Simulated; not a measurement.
# What other settings do to the phonons of BiH3 (model cell, started as ReO3 type), part 2 of 2

Aim: a phonon run on BiH3 (model cell, started as ReO3 type) at the usual settings, then tests of other inputs against it.

DFT PBEsol, scalar-relativistic, plane waves, PAW.

So far, highest frequency on the path or at a solved wavevector (cm⁻¹): step 3 (the dispersion) 1522.

The structure was built from a prototype and need not be the compound's stable phase.

## Step 5: Test: Fermi-Dirac smearing 0.025 eV

The change under test: Fermi-Dirac smearing 0.025 eV. Smearing changes how the states near the Fermi level or the gap screen a displacement. Against the base run the input also has a 2×2×2 q mesh.

Contents of input.yaml:

```yaml
crystal:
  lattice:
    - [4.1628261251, 0.0, 0.0]
    - [0.0, 4.1628261251, 0.0]
    - [0.0, 0.0, 4.1628261251]
  atoms:
    - { symbol: Bi, position: [0.0, 0.0, 0.0] }
    - { symbol: H, position: [0.5, 0.0, 0.0] }
    - { symbol: H, position: [0.0, 0.5, 0.0] }
    - { symbol: H, position: [0.0, 0.0, 0.5] }
kpoints:
  mp_grid: { grid: [12, 12, 12] }
hamiltonian:
  xc: pbesol
scf:
  occupations: { method: fermi_dirac, width: 0.025 }
output:
  eigenvalues: true
phonons:
  method: dfpt
  qmesh: [2, 2, 2]
  temperatures: { t_max: 1000, t_step: 50 }
  qpath:
    path:
      - [[0.0, 0.0, 0.0], [0.0, 0.5, 0.0], [0.5, 0.5, 0.0], [0.0, 0.0, 0.0], [0.5, 0.5, 0.5], [0.0, 0.5, 0.0]]
      - [[0.5, 0.5, 0.5], [0.5, 0.5, 0.0]]
    npoints: 10
```

On the command line:

```console
$ dft run input.yaml --threads 4 --pin off --max-ram 7168MiB --backend cpu --events-out ev --progress --plain --runs-dir out
```

Numbers of over 12 decimals in the logs are rounded to 6 here.

Output:

```text
[...]
Crystal: 4 atoms, lattice volume = 72.138 Å³
Basis set: ecut = 420 eV, 1365 PW (Γ), exchange–correlation on 60×60×60 points (8 copies of the dense FFT grid, shifted against one another)
Bands: 13, of which v1, the nominal top of the filled ones, is band 9 counted from 1 (8 counted from 0)
Symmetry: 48 space group operations
k-points: 84 of 1728
[...]
SCF iter   1: F=—  HF=-12287.039012 eV  |F-HF|=—  |Δ(HF+E_count)|=         —  Δρ=5.57e-3  dr2=1.73e-2  ethr=1.77e-3  ⟨swp⟩=6.3  Hψ=6648  notcnv=0
[...]
SCF iter   8: F=-12287.040681 eV  HF=-12287.040681 eV  |F-HF|=1.46e-11  |Δ(HF+E_count)|=  9.13e-10  Δρ=5.43e-8  dr2=2.87e-12  ethr=1.00e-12  ⟨swp⟩=8.1  Hψ=6023  notcnv=0
SCF 1 converged in 8 iterations: F = -12287.040681 eV  dr2 = 2.87e-12
[...]
SCF iter   4: F=-12287.040681 eV  HF=-12287.040681 eV  |F-HF|=3.64e-12  |Δ(HF+E_count)|=  3.64e-12  Δρ=8.97e-8  dr2=3.64e-12  ethr=1.00e-12  ⟨swp⟩=2.0  Hψ=1803  notcnv=0
SCF 2 converged in 4 iterations: F = -12287.040681 eV  dr2 = 3.64e-12
[...]
SCF converged after 8 iterations
Free energy (F): -12287.040681 eV
[...]
Internal energy: -12287.039785 eV  (E = F + TS)
E sigma→0 (E₀):  -12287.040233 eV
Entropy (-TS):   -0.000896 eV (-0.224 meV/atom)
Fermi energy:    3.575495 eV
[...]
--- Band table (eV; the first three rows and the last of 84) ---
  k-point 0: bands = [... 5 lower, -8.9649, 1.7254, 1.7254, 3.4755, 3.4755, 3.4755, 4.8139, 10.9206]
  k-point 1: bands = [... 5 lower, -8.9305, 1.1322, 1.7356, 3.5052, 3.5052, 3.6034, 5.4296, 10.6875]
  k-point 2: bands = [... 5 lower, -8.8320, 0.0895, 1.7635, 3.5889, 3.5889, 3.7538, 6.7454, 10.1602]
  k-point 83: bands = [... 5 lower, -6.8519, -1.8875, -1.8875, -1.8875, 7.4213, 7.4213, 7.4213, 9.8787]
[...]
ASR residual: 9.726e-5 → 0.000e0 eV/Å²; symmetrization residual: 3.619e-7 eV/Å²
  ASR residual per site (eV/Å²): 9.73e-5 9.12e-6 9.12e-6 9.12e-6
[...]
--- Phonons (arbitrary-q DFPT): 4 irreducible q on the 2×2×2 mesh ---
[...]
interpolated dispersion: 62 rows × 12 modes
[...]
```

Wall time 1.9 min (4 threads of Arm Neoverse V2, shared host); peak memory 1 GiB; 7.5 min of CPU time.

This step gave:

```
sum-rule residual before enforcement                    : 9.73e-5 eV/Å²
lowest frequency on the path                            : -1325 cm⁻¹
highest frequency on the path or at a solved wavevector : 1462 cm⁻¹
highest optical mode at the zone centre (no LO-TO term) : 475.2 cm⁻¹
lowest optical zone-centre mode                         : -1280 cm⁻¹
lowest mode on the q mesh (acoustic modes at Γ apart)   : -1324 cm⁻¹
```

Frequencies (cm⁻¹) solved at each irreducible wavevector; negative means imaginary. Frequencies by wavevector, by row:

```
q in reciprocal lattice units  star  mode 1  mode 2  mode 3  mode 4  mode 10  mode 11  mode 12
                        0 0 0     1   -1280   -1280   -1280       0    475.2    475.2    475.2
                     0 0 -0.5     3   -1312   -1312    29.9    29.9    468.1    468.1     1412
                  0 -0.5 -0.5     3   -1324      42   112.9   112.9    668.7     1369     1452
               -0.5 -0.5 -0.5     1   120.2   120.2   120.2   197.3     1308     1462     1462
```

Patterns of degenerate modes are one choice out of their space. The modes at Γ (shares of kinetic energy by element, %) (negative means imaginary):

```
mode  frequency (cm⁻¹)  symmetry  Bi %  H %
   1           -1280.4       T1u     0  100
   2           -1280.4       T1u     0  100
   3           -1280.4       T1u     0  100
   4               0.0  acoustic    99    1
   5               0.0  acoustic    99    1
   6               0.0  acoustic    99    1
   7             448.5       T2u     0  100
   8             448.5       T2u     0  100
   9             448.5       T2u     0  100
  10             475.2       T1u     1   99
  11             475.2       T1u     1   99
  12             475.2       T1u     1   99
```

With Fermi-Dirac smearing 0.025 eV the modes at Γ move by up to 6.7 cm⁻¹.

## Step 6: Test: listed wavevectors

The change under test: listed wavevectors. Wavevectors can be solved one by one, with no interpolation.

input.yaml, the sections that differ from step 5:

```yaml
scf:
  occupations: { method: methfessel_paxton, width: 0.2 }
phonons:
  method: dfpt
  qpoints: [[0.5, 0, 0], [0.5, 0.5, 0], [0.25, 0, 0]]
# crystal, kpoints, hamiltonian, output: as in step 5
```

Output:

```text
Engine: dft, aarch64-unknown-linux-gnu
Pseudopotentials: kind: paw
Pseudopotential: Bi, paw, valence charge 15, recommended cutoff 420 eV (normal), Bi.paw
Pseudopotential: H, paw, valence charge 1, recommended cutoff 420 eV (normal), H.paw
Functional definition: PBEsol
  exchange = pbesol_x
  correlation = pbesol_c
Crystal: 4 atoms, lattice volume = 72.138 Å³
Basis set: ecut = 420 eV, 1365 PW (Γ), exchange–correlation on 60×60×60 points (8 copies of the dense FFT grid, shifted against one another)
Bands: 13, of which v1, the nominal top of the filled ones, is band 9 counted from 1 (8 counted from 0)
Symmetry: 48 space group operations
k-points: 84 of 1728
Non-local potential: Bi, projectors of the file, l = 0: 2, l = 1: 2, l = 2: 2, l = 3: 2
Non-local potential: H, projectors of the file, l = 0: 2, l = 1: 1
PAW form: soft (Blöchl's): semilocal exchange-correlation on the pseudo side does not see the compensation charge
PAW frozen core: Bi, regenerated for the run's functional, and the local potential with it (the file was generated under x = pbe(κ = 0.804, μ = 0.219515), c = pbe(β = 0.066725))
PAW one-centre angular grid: Bi, 590 points (default); XC on 64 Gauss nodes
PAW one-centre angular grid: H, 110 points (default); XC on 64 Gauss nodes
Initial density: superposition of atomic densities (neutral atoms: chi_scale 0, normalization atom), corrected by the library's trained network
Initial wavefunctions: pseudopotential atomic-orbital guess
Functional: x = pbesol(κ = 0.804, μ = 0.123457), c = pbesol(β = 0.046)
SCF iter   1: F=—  HF=-12287.038061 eV  |F-HF|=—  |Δ(HF+E_count)|=         —  Δρ=5.40e-3  dr2=1.62e-2  ethr=1.77e-3  ⟨swp⟩=5.4  Hψ=6080  notcnv=0
preconditioner: auto → none  [metal: Δε(μ)=0.054 eV  Ē_g=9.681 eV  σ=0.200 eV  W_gap=0.23  n_scr=18 (ndim 8)  ℏωp=12.4 eV  f_vac=0.180  D(μ)=0.37/eV (n_scr^D=0)  sad-step TF]
SCF iter   2: F=—  HF=-12287.036409 eV  |F-HF|=—  |Δ(HF+E_count)|=   1.65e-3  S|Δr|=    0.00e0  Δρ=2.63e-3  dr2=4.64e-3  ethr=9.00e-5  ⟨swp⟩=1.0  Hψ=1766  notcnv=0
SCF iter   3: F=—  HF=-12287.039638 eV  |F-HF|=—  |Δ(HF+E_count)|=   3.23e-3  S|Δr|=    0.00e0  Δρ=3.31e-4  dr2=1.18e-4  ethr=2.58e-5  ⟨swp⟩=2.0  Hψ=1450  notcnv=0
SCF iter   4: F=—  HF=-12287.040088 eV  |F-HF|=—  |Δ(HF+E_count)|=   4.50e-4  S|Δr|=    0.00e0  Δρ=1.64e-4  dr2=2.32e-5  ethr=6.55e-7  ⟨swp⟩=2.0  Hψ=1871  notcnv=0
SCF iter   5: F=—  HF=-12287.040089 eV  |F-HF|=—  |Δ(HF+E_count)|=   8.21e-7  S|Δr|=    0.00e0  Δρ=1.97e-5  dr2=3.72e-7  ethr=1.29e-7  ⟨swp⟩=2.0  Hψ=1851  notcnv=0
SCF iter   6: F=—  HF=-12287.040084 eV  |F-HF|=—  |Δ(HF+E_count)|=   4.65e-6  S|Δr|=    0.00e0  Δρ=2.11e-6  dr2=4.87e-9  ethr=2.07e-9  ⟨swp⟩=2.1  Hψ=1452  notcnv=0
SCF iter   7: F=—  HF=-12287.040084 eV  |F-HF|=—  |Δ(HF+E_count)|=   1.37e-8  S|Δr|=    0.00e0  Δρ=4.12e-7  dr2=1.01e-10  ethr=2.70e-11  ⟨swp⟩=2.3  Hψ=1944  notcnv=0
SCF iter   8: F=-12287.040084 eV  HF=-12287.040084 eV  |F-HF|=2.36e-11  |Δ(HF+E_count)|=   1.05e-9  S|Δr|=    0.00e0  Δρ=4.70e-8  dr2=2.14e-12  ethr=1.00e-12  ⟨swp⟩=8.5  Hψ=6720  notcnv=0
SCF 1 converged in 8 iterations: F = -12287.040084 eV  dr2 = 2.14e-12
  Residual-converged pass: ⟨swp⟩=1.0  Hψ=1429  notcnv=0  max |occ|·‖R‖ = 7.0e-9 eV (tolerance 1.0e-8 eV)  dr2=2.14e-12  dr2_onsite=2.06e-13  max |Δocc| = 4.6e-10
[...]
NSCF: frozen V_eff on 84 k-points
WARN: eigensolver did not converge in 18 slots of this pass, the one above among them; of largest residual over every band (k=5): 1 band(s) unlocked (lowest unlocked band 12, counted from 0; max residual 3.70e-3 eV among the unlocked bands, 3.70e-3 eV over every band); of lowest unlocked band (k=5): band 12
NSCF: frozen V_eff on 343 k-points
DFPT response loops at q = (0, 0, 0) (fractional): preconditioner auto → none (partly filled bands, converged f_vac=0.202); β = 0.50; Broyden in place of MSR1
NSCF: frozen V_eff on 686 k-points
DFPT response loops at q = (0.5, 0, 0) (fractional): mixed as the last ones told, above
NSCF: frozen V_eff on 686 k-points
DFPT response loops at q = (0.5, 0.5, 0) (fractional): mixed as the last ones told, above
```

Elapsed: 68 s, on 4 threads; peak memory 1 GiB.

The run was cut off at the time limit after its SCF cycle had converged; no result of it is taken.

The program's message: “Warning: RAYON”

## Step 7: Results

| Quantity | Value |
| --- | --- |
| highest optical mode at the zone centre (no LO-TO term), base | 476 cm⁻¹ |
| lowest optical zone-centre mode, base | -1284 cm⁻¹ |
| highest optical mode at the zone centre (no LO-TO term), Fermi-Dirac smearing 0.025 eV | 475 cm⁻¹ |
| lowest optical zone-centre mode, Fermi-Dirac smearing 0.025 eV | -1280 cm⁻¹ |

**Reading.** With one atom moved the lowest optical mode at Γ goes from -1284.0 to -1288.4 cm⁻¹ and the highest from 476.4 to 487.0 cm⁻¹, and the result is not to be trusted. With Fermi-Dirac smearing 0.025 eV the modes at Γ move by up to 6.7 cm⁻¹. With listed wavevectors the run was stopped at its time limit after 68 s, which says nothing on the setting. The base run itself has imaginary modes: it ran to its end, but the structure is not a minimum. With no gap, or one that is small against the smearing, the frequencies hang on the k mesh and the smearing, most of all near Kohn anomalies. Spin-orbit coupling is left out, which can matter for the heavy elements here. A phonon run warned that its eigensolver left some bands unconverged in a pass. The starting cell was built on a prototype and not taken from a measurement, so the phase need not exist. These are harmonic frequencies at zero temperature: anharmonic shifts, linewidths and thermal expansion are left out.

[Logs are printed without paths, hosts, clocks, repeated set-up lines and the standing remarks that a program may print on its own settings, such as how far it seeks lower states.]

[Hosts, paths, dates, database ids (printed as entryN), source tags and the programs' standing remarks are cut or masked in the printed files.]
